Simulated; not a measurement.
# Amorphous As2Se3: valence band and core levels, part 3 of 7

How wide do site differences make the core lines of amorphous As2Se3?

DFT, PBEsol, plane-wave PAW, default files, scalar-relativistic.

So far. Step 3 (Dynamics at 1600 K): Beyond half the shortest lattice vector, 4.7 Å, g(r) counts periodic images.

## 4. Dynamics at 880 K

A short run with the thermostat set to 880 K, starting from rest and too brief to equilibrate, lets it settle further; the cutoff and mesh are cut down, since only a plausible structure is wanted.

The input, input.yaml:

```yaml
crystal:
  lattice:
    - [9.4267787381, 0.0, 0.0]
    - [0.0, 9.4267787381, 0.0]
    - [0.0, 0.0, 9.4267787381]
  atoms:
    - { symbol: As, position: [0.4959723066, 0.4527562102, 0.3885575633] }
    - { symbol: As, position: [0.3529333072, 0.9031025657, 0.6870971994] }
    - { symbol: As, position: [0.6328792067, 0.3527528355, 0.7161124768] }
    - { symbol: As, position: [0.1739446961, 0.0111755245, 0.8396524812] }
    - { symbol: As, position: [0.8226047688, 0.2154871084, 0.2531458291] }
    - { symbol: As, position: [0.1799644432, 0.0978667519, 0.4771913069] }
    - { symbol: As, position: [0.9278500156, 0.5398577131, -0.0942199204] }
    - { symbol: As, position: [0.8814877721, 0.4546005766, 0.5120627196] }
    - { symbol: As, position: [1.1105346957, 0.2767487043, 0.7034043637] }
    - { symbol: As, position: [0.4231911314, 0.2179289922, 0.9057228921] }
    - { symbol: As, position: [0.6660045369, 1.0086647543, 1.0550159417] }
    - { symbol: As, position: [0.5134974168, 0.7045663475, 0.5010493103] }
    - { symbol: Se, position: [0.2563779053, 0.3786958239, 0.9708511096] }
    - { symbol: Se, position: [0.9415133361, 0.6966658414, 0.5236073083] }
    - { symbol: Se, position: [0.4786302442, 0.1460612466, 0.5332502283] }
    - { symbol: Se, position: [0.3844239061, 0.7543481429, 0.8830816888] }
    - { symbol: Se, position: [0.9309551689, 1.0085922325, 0.1163823518] }
    - { symbol: Se, position: [0.2048531021, 1.0659896417, 0.1688415855] }
    - { symbol: Se, position: [0.9707133211, 0.8376445197, 0.768497155] }
    - { symbol: Se, position: [0.612755712, 0.7689938631, 0.1696595768] }
    - { symbol: Se, position: [0.0271276478, 0.383357614, 0.1594066328] }
    - { symbol: Se, position: [0.6879067691, 0.6022402712, 0.8362852207] }
    - { symbol: Se, position: [0.8841271832, 0.1163361132, 0.5153389376] }
    - { symbol: Se, position: [0.2578099736, 0.7220443262, 0.5046614039] }
    - { symbol: Se, position: [0.450925185, 0.1487300002, 0.2026038717] }
    - { symbol: Se, position: [0.1602273716, 0.3904258845, 0.4944410045] }
    - { symbol: Se, position: [0.8480402868, 0.3068144336, -0.0680229662] }
    - { symbol: Se, position: [0.4338810311, 0.5023057416, 0.6885008648] }
    - { symbol: Se, position: [0.3261897642, 0.5045288561, 0.2429463754] }
    - { symbol: Se, position: [0.8549513221, 0.691790956, 0.2041034772] }
kpoints:
  mp_grid: { grid: [1, 1, 1] }
scf:
  occupations: { method: fermi_dirac, width: 0.1 }
  n_extra_bands: 21
hamiltonian:
  xc: pbesol
  pseudopotentials: { kind: paw }
output:
  forces: true
basis:
  ecutwfc: 320
md:
  timestep: 2.5
  n_steps: 120
  ensemble: nvt_langevin
  temperature: 880
  seed: 0
```

The run is started by

```bash
> dft run input.yaml --threads 4 --pin off --max-ram 20480MiB --backend cpu --events-out ev --progress --plain --runs-dir out
```

Numbers of over 12 decimals in the logs are rounded to 6 here.

Output:

```text
[...]
Crystal: 30 atoms, lattice volume = 837.703 Å³
Basis set: ecut = 320 eV, 11019 PW (Γ), exchange–correlation on 120×120×120 points (8 copies of the dense FFT grid, shifted against one another)
Bands: 255, of which v1, the nominal top of the filled ones, is band 234 counted from 1 (233 counted from 0)
Symmetry: 1 space group operations
k-points: 1
[...]
SCF iter   1: F=—  HF=-155383.938971 eV  |F-HF|=—  |Δ(HF+E_count)|=         —  Δρ=6.05e-3  dr2=5.83e-1  ethr=1.77e-3  ⟨swp⟩=5.0  Hψ=895  notcnv=0
[...]
SCF iter  10: F=-155383.804298 eV  HF=-155383.804298 eV  |F-HF|=1.14e-8  |Δ(HF+E_count)|=   2.56e-8  Δρ=1.38e-6  dr2=2.97e-8  ethr=6.41e-12  ⟨swp⟩=4.0  Hψ=947  notcnv=0
SCF 1 converged in 10 iterations: F = -155383.804298 eV  dr2 = 2.97e-8
[...]
md step     0: t =     0.00 fs  T =     0.0 K  F+E_penalty+E_count = -155383.80429824 eV  E_kin = 0.000000 eV  (10 SCF iters)
[...]
SCF iter   6: F=-155383.820965 eV  HF=-155383.820965 eV  |F-HF|=7.60e-9  |Δ(HF+E_count)|=   2.91e-9  Δρ=6.75e-7  dr2=9.33e-9  ethr=6.41e-12  ⟨swp⟩=3.0  Hψ=729  notcnv=0
SCF 2 converged in 6 iterations: F = -155383.820965 eV  dr2 = 9.33e-9
md step     1: t =     2.50 fs  T =    50.0 K  F+E_penalty+E_count = -155383.82096496 eV  E_kin = 0.193851 eV  (6 SCF iters)
[...]
SCF iter   7: F=-155383.872723 eV  HF=-155383.872723 eV  |F-HF|=1.27e-8  |Δ(HF+E_count)|=   1.18e-8  Δρ=8.13e-7  dr2=1.48e-8  ethr=6.41e-12  ⟨swp⟩=3.0  Hψ=730  notcnv=0
SCF 3 converged in 7 iterations: F = -155383.872723 eV  dr2 = 1.48e-8
md step     2: t =     5.00 fs  T =   116.0 K  F+E_penalty+E_count = -155383.87272346 eV  E_kin = 0.449860 eV  (7 SCF iters)
[... from here on, the SCF cycles and remarks between the steps are left out ...]
md step     3: t =     7.50 fs  T =   177.9 K  F+E_penalty+E_count = -155383.95754045 eV  E_kin = 0.689716 eV  (8 SCF iters)
md step     4: t =    10.00 fs  T =   255.3 K  F+E_penalty+E_count = -155384.08292919 eV  E_kin = 0.990093 eV  (8 SCF iters)
md step     5: t =    12.50 fs  T =   288.6 K  F+E_penalty+E_count = -155384.23189189 eV  E_kin = 1.119037 eV  (5 SCF iters)
md step     6: t =    15.00 fs  T =   355.3 K  F+E_penalty+E_count = -155384.37938946 eV  E_kin = 1.377616 eV  (5 SCF iters)
md step     7: t =    17.50 fs  T =   470.1 K  F+E_penalty+E_count = -155384.54339781 eV  E_kin = 1.823011 eV  (6 SCF iters)
md step     8: t =    20.00 fs  T =   526.3 K  F+E_penalty+E_count = -155384.72499750 eV  E_kin = 2.040852 eV  (5 SCF iters)
md step     9: t =    22.50 fs  T =   569.1 K  F+E_penalty+E_count = -155384.89986315 eV  E_kin = 2.206798 eV  (5 SCF iters)
md step    10: t =    25.00 fs  T =   697.4 K  F+E_penalty+E_count = -155385.06448361 eV  E_kin = 2.704436 eV  (8 SCF iters)
md step    11: t =    27.50 fs  T =   740.1 K  F+E_penalty+E_count = -155385.21456491 eV  E_kin = 2.869927 eV  (6 SCF iters)
md step    12: t =    30.00 fs  T =   792.2 K  F+E_penalty+E_count = -155385.34212859 eV  E_kin = 3.072089 eV  (5 SCF iters)
md step    13: t =    32.50 fs  T =   807.1 K  F+E_penalty+E_count = -155385.44769186 eV  E_kin = 3.129724 eV  (6 SCF iters)
md step    14: t =    35.00 fs  T =   819.3 K  F+E_penalty+E_count = -155385.53972634 eV  E_kin = 3.177086 eV  (6 SCF iters)
md step    15: t =    37.50 fs  T =   868.1 K  F+E_penalty+E_count = -155385.62687939 eV  E_kin = 3.366446 eV  (6 SCF iters)
md step    16: t =    40.00 fs  T =   866.0 K  F+E_penalty+E_count = -155385.70836541 eV  E_kin = 3.358359 eV  (6 SCF iters)
md step    17: t =    42.50 fs  T =   890.1 K  F+E_penalty+E_count = -155385.78767006 eV  E_kin = 3.451767 eV  (5 SCF iters)
md step    18: t =    45.00 fs  T =   890.8 K  F+E_penalty+E_count = -155385.87044324 eV  E_kin = 3.454510 eV  (5 SCF iters)
md step    19: t =    47.50 fs  T =   862.8 K  F+E_penalty+E_count = -155385.95764230 eV  E_kin = 3.345774 eV  (6 SCF iters)
md step    20: t =    50.00 fs  T =   906.8 K  F+E_penalty+E_count = -155386.04449161 eV  E_kin = 3.516272 eV  (7 SCF iters)
md step    21: t =    52.50 fs  T =   847.0 K  F+E_penalty+E_count = -155386.12525498 eV  E_kin = 3.284618 eV  (6 SCF iters)
md step    22: t =    55.00 fs  T =   865.6 K  F+E_penalty+E_count = -155386.20335315 eV  E_kin = 3.356532 eV  (5 SCF iters)
md step    23: t =    57.50 fs  T =   874.5 K  F+E_penalty+E_count = -155386.27069210 eV  E_kin = 3.391181 eV  (5 SCF iters)
md step    24: t =    60.00 fs  T =   840.0 K  F+E_penalty+E_count = -155386.32005918 eV  E_kin = 3.257500 eV  (5 SCF iters)
md step    25: t =    62.50 fs  T =   835.7 K  F+E_penalty+E_count = -155386.35652604 eV  E_kin = 3.240693 eV  (5 SCF iters)
md step    26: t =    65.00 fs  T =   831.0 K  F+E_penalty+E_count = -155386.38857550 eV  E_kin = 3.222324 eV  (5 SCF iters)
md step    27: t =    67.50 fs  T =   829.3 K  F+E_penalty+E_count = -155386.42368541 eV  E_kin = 3.215862 eV  (5 SCF iters)
md step    28: t =    70.00 fs  T =   785.1 K  F+E_penalty+E_count = -155386.45872390 eV  E_kin = 3.044615 eV  (5 SCF iters)
md step    29: t =    72.50 fs  T =   792.0 K  F+E_penalty+E_count = -155386.49942207 eV  E_kin = 3.071360 eV  (5 SCF iters)
md step    30: t =    75.00 fs  T =   787.4 K  F+E_penalty+E_count = -155386.54556416 eV  E_kin = 3.053294 eV  (7 SCF iters)
md step    31: t =    77.50 fs  T =   846.7 K  F+E_penalty+E_count = -155386.59414091 eV  E_kin = 3.283502 eV  (5 SCF iters)
md step    32: t =    80.00 fs  T =   807.7 K  F+E_penalty+E_count = -155386.63252713 eV  E_kin = 3.132254 eV  (6 SCF iters)
md step    33: t =    82.50 fs  T =   715.6 K  F+E_penalty+E_count = -155386.65085892 eV  E_kin = 2.775006 eV  (5 SCF iters)
md step    34: t =    85.00 fs  T =   715.5 K  F+E_penalty+E_count = -155386.65355842 eV  E_kin = 2.774399 eV  (6 SCF iters)
md step    35: t =    87.50 fs  T =   801.5 K  F+E_penalty+E_count = -155386.63668627 eV  E_kin = 3.107882 eV  (6 SCF iters)
md step    36: t =    90.00 fs  T =   874.4 K  F+E_penalty+E_count = -155386.60521736 eV  E_kin = 3.390650 eV  (6 SCF iters)
md step    37: t =    92.50 fs  T =   824.3 K  F+E_penalty+E_count = -155386.57202669 eV  E_kin = 3.196436 eV  (6 SCF iters)
md step    38: t =    95.00 fs  T =   825.4 K  F+E_penalty+E_count = -155386.55035263 eV  E_kin = 3.200925 eV  (6 SCF iters)
md step    39: t =    97.50 fs  T =   804.8 K  F+E_penalty+E_count = -155386.54733167 eV  E_kin = 3.121018 eV  (7 SCF iters)
[...]
md step    76: t =   190.00 fs  T =   756.3 K  F+E_penalty+E_count = -155385.78190082 eV  E_kin = 2.932659 eV  (6 SCF iters)
md step    77: t =   192.50 fs  T =   727.8 K  F+E_penalty+E_count = -155385.74982811 eV  E_kin = 2.822130 eV  (6 SCF iters)
md step    78: t =   195.00 fs  T =   782.1 K  F+E_penalty+E_count = -155385.71783024 eV  E_kin = 3.032913 eV  (5 SCF iters)
md step    79: t =   197.50 fs  T =   792.7 K  F+E_penalty+E_count = -155385.67987786 eV  E_kin = 3.073755 eV  (6 SCF iters)
md step    80: t =   200.00 fs  T =   790.5 K  F+E_penalty+E_count = -155385.64821834 eV  E_kin = 3.065503 eV  (9 SCF iters)
md step    81: t =   202.50 fs  T =   814.1 K  F+E_penalty+E_count = -155385.63109243 eV  E_kin = 3.156783 eV  (6 SCF iters)
md step    82: t =   205.00 fs  T =   836.1 K  F+E_penalty+E_count = -155385.61914255 eV  E_kin = 3.242069 eV  (6 SCF iters)
md step    83: t =   207.50 fs  T =   795.1 K  F+E_penalty+E_count = -155385.61237261 eV  E_kin = 3.083268 eV  (6 SCF iters)
md step    84: t =   210.00 fs  T =   783.5 K  F+E_penalty+E_count = -155385.60747827 eV  E_kin = 3.038233 eV  (6 SCF iters)
md step    85: t =   212.50 fs  T =   804.7 K  F+E_penalty+E_count = -155385.60597550 eV  E_kin = 3.120570 eV  (7 SCF iters)
md step    86: t =   215.00 fs  T =   883.6 K  F+E_penalty+E_count = -155385.60648139 eV  E_kin = 3.426618 eV  (7 SCF iters)
SCF iter   1: F=—  HF=-155385.603640 eV  |F-HF|=—  |Δ(HF+E_count)|=         —  Δρ=1.38e-4  dr2=3.38e-4  ethr=6.29e-7  ⟨swp⟩=3.0  Hψ=699  notcnv=0
[...]
SCF iter   6: F=-155385.604101 eV  HF=-155385.604101 eV  |F-HF|=1.51e-8  |Δ(HF+E_count)|=   9.78e-9  Δρ=1.00e-6  dr2=1.89e-8  ethr=6.41e-12  ⟨swp⟩=4.0  Hψ=836  notcnv=0
SCF 88 converged in 6 iterations: F = -155385.604101 eV  dr2 = 1.89e-8
md step    87: t =   217.50 fs  T =   912.5 K  F+E_penalty+E_count = -155385.60410116 eV  E_kin = 3.538465 eV  (6 SCF iters)
SCF iter   1: F=—  HF=-155385.607166 eV  |F-HF|=—  |Δ(HF+E_count)|=         —  Δρ=1.56e-4  dr2=3.26e-4  ethr=7.22e-7  ⟨swp⟩=5.0  Hψ=832  notcnv=0
[...]
SCF iter   2: F=—  HF=-155385.607122 eV  |F-HF|=—  |Δ(HF+E_count)|=   4.44e-5  Δρ=6.97e-5
```

The job ended after 5.8 min (4 threads of Arm Neoverse V1, shared host; peak memory 0.86 GiB; 22 min of CPU time).

The trajectory, sampled:

| time (fs) | T (K) | potential (meV/atom) |
| --- | --- | --- |
| 0.0 | 0 | 0.0 |
| 20.0 | 526 | -30.7 |
| 40.0 | 866 | -63.5 |
| 60.0 | 840 | -83.9 |
| 80.0 | 808 | -94.3 |
| 100.0 | 892 | -91.9 |
| 120.0 | 830 | -92.3 |
| 140.0 | 887 | -88.8 |
| 160.0 | 875 | -84.6 |
| 180.0 | 864 | -72.4 |
| 200.0 | 791 | -61.5 |
| 220.0 | 935 | -60.1 |
| 240.0 | 924 | -61.2 |
| 260.0 | 992 | -70.8 |
| 280.0 | 1023 | -83.4 |
| 300.0 | 954 | -81.1 |

Mean square displacement at the end: As 0.38 Å², Se 0.34 Å².

Positions (Å) and forces (eV/Å) at 300.0 fs:

```xyz
30
Lattice="9.427 0.000 0.000 0.000 9.427 0.000 0.000 0.000 9.427" Properties=species:S:1:pos:R:3:forces:R:3 pbc="T T T"
As    5.313    4.681    3.196   -1.148    0.310   -0.500
As    3.622    8.126    6.617   -0.227    0.760    0.546
As    6.580    3.265    6.524   -0.229    0.609    0.731
As    1.629   -0.113    7.847    0.339   -0.828   -0.207
As    7.430    2.238    2.842    0.906   -0.356    1.382
As    2.060    0.870    3.966    0.073   -0.158    0.097
As    9.408    5.679   -1.705   -1.064    0.494    0.333
As    8.735    4.112    4.506   -1.787   -0.632    0.414
As   10.087    3.357    6.960   -0.786   -0.794   -0.041
As    4.331    2.337    8.251   -0.246   -0.741   -0.443
As    6.101    9.523    9.995   -0.717   -0.236   -0.808
As    5.439    6.717    4.757   -0.481    0.046   -0.266
Se    2.549    3.931    8.329    1.237    0.455    0.482
Se    8.677    6.561    4.148    0.131    0.515    0.364
Se    4.440    1.373    4.435   -0.328   -0.131    0.048
Se    3.078    7.473    8.931   -0.453    0.500   -0.770
Se    8.322   10.015    1.053    0.427    0.279    0.553
Se    2.186    9.996    1.394    0.844    0.015    1.235
Se    8.942    8.150    7.100    0.743    0.396    0.124
Se    6.260    7.365    1.547   -1.273   -0.442    0.153
Se    0.889    3.574    1.627    0.386    0.743    0.050
Se    6.906    5.508    7.531    0.886    0.008    0.066
Se    8.147    1.018    4.979   -0.324    0.296   -1.572
Se    2.806    7.088    4.572   -0.206   -0.338   -0.153
Se    4.376    1.881    1.621    0.166   -0.133   -0.340
Se    1.557    3.555    4.064    1.192   -0.479   -0.719
Se    8.596    2.605   -0.433   -0.050    0.416   -0.777
Se    4.532    4.479    5.518    0.315   -0.009   -0.251
Se    3.103    5.325    2.016    0.936   -0.336    0.358
Se    8.348    6.465    1.721    0.740   -0.226   -0.088
```

From the last frames. Table of pair distribution g(r) by r; read off at these points:

| r (Å) | Se–Se | Se–As | As–As |
| --- | --- | --- | --- |
| 0.04 | 0 | 0 | 0 |
| 0.26 | 0 | 0 | 0 |
| 0.41 | 0 | 0 | 0 |
| 0.64 | 0 | 0 | 0 |
| 0.86 | 0 | 0 | 0 |
| 1.09 | 0 | 0 | 0 |
| 1.24 | 0 | 0 | 0 |
| 1.46 | 0 | 0 | 0 |
| 1.69 | 0 | 0 | 0 |
| 1.91 | 0 | 0 | 0 |
| 2.06 | 0 | 0 | 0 |
| 2.29 | 0.524 | 0.393 | 0 |
| 2.51 | 1.63 | 3.01 | 1.96 |
| 2.66 | 0.484 | 2.18 | 0.653 |
| 2.89 | 1.81 | 0 | 1.11 |
| 3.11 | 0.849 | 0.265 | 0.478 |
| 3.26 | 2.51 | 1.40 | 1.88 |
| 3.34 | 1.91 | 1.71 | 0.554 |
| 3.49 | 1.13 | 1.31 | 0 |
| 3.64 | 2.28 | 1.44 | 0.583 |
| 3.71 | 1.14 | 0.933 | 3.02 |
| 3.86 | 1.61 | 1.10 | 0.724 |
| 3.94 | 1.11 | 0.796 | 2.39 |
| 4.09 | 1.48 | 0.400 | 1.94 |
| 4.31 | 1.14 | 1.38 | 0.498 |
| 4.54 | 0.433 | 0.999 | 0.300 |
| 4.76 | 1.15 | 1.13 | 0 |
| 4.91 | 0.881 | 1.32 | 0.256 |
| 5.14 | 0.312 | 1.73 | 0.760 |
| 5.36 | 0.978 | 1.27 | 0.268 |
| 5.59 | 0.879 | 1.50 | 2.27 |
| 5.74 | 0.813 | 1.17 | 0.891 |
| 5.96 | 0.945 | 0.911 | 1.09 |

Beyond half the shortest lattice vector, 4.7 Å, g(r) counts periodic images.

Numbers from this step:

```
free energy             : -155386.2387 eV
energy at zero smearing : -155386.1141 eV
smearing term TS        : 0.2493 eV
Fermi energy            : 6.753 eV
gap by band count       : 0.3974 eV
```

[end of part 3 of 7]

[Logs are printed without paths, hosts, clocks, repeated set-up lines and the standing remarks that a program may print on its own settings, such as how far it seeks lower states.]

[Hosts, paths, dates, database ids (printed as entryN), source tags and the programs' standing remarks are cut or masked in the printed files.]

[Maps of the electrostatic potential energy from the program leave out the sawtooth potential of an applied field or a dipole correction, so their vacuum need not be flat; work functions include it.]
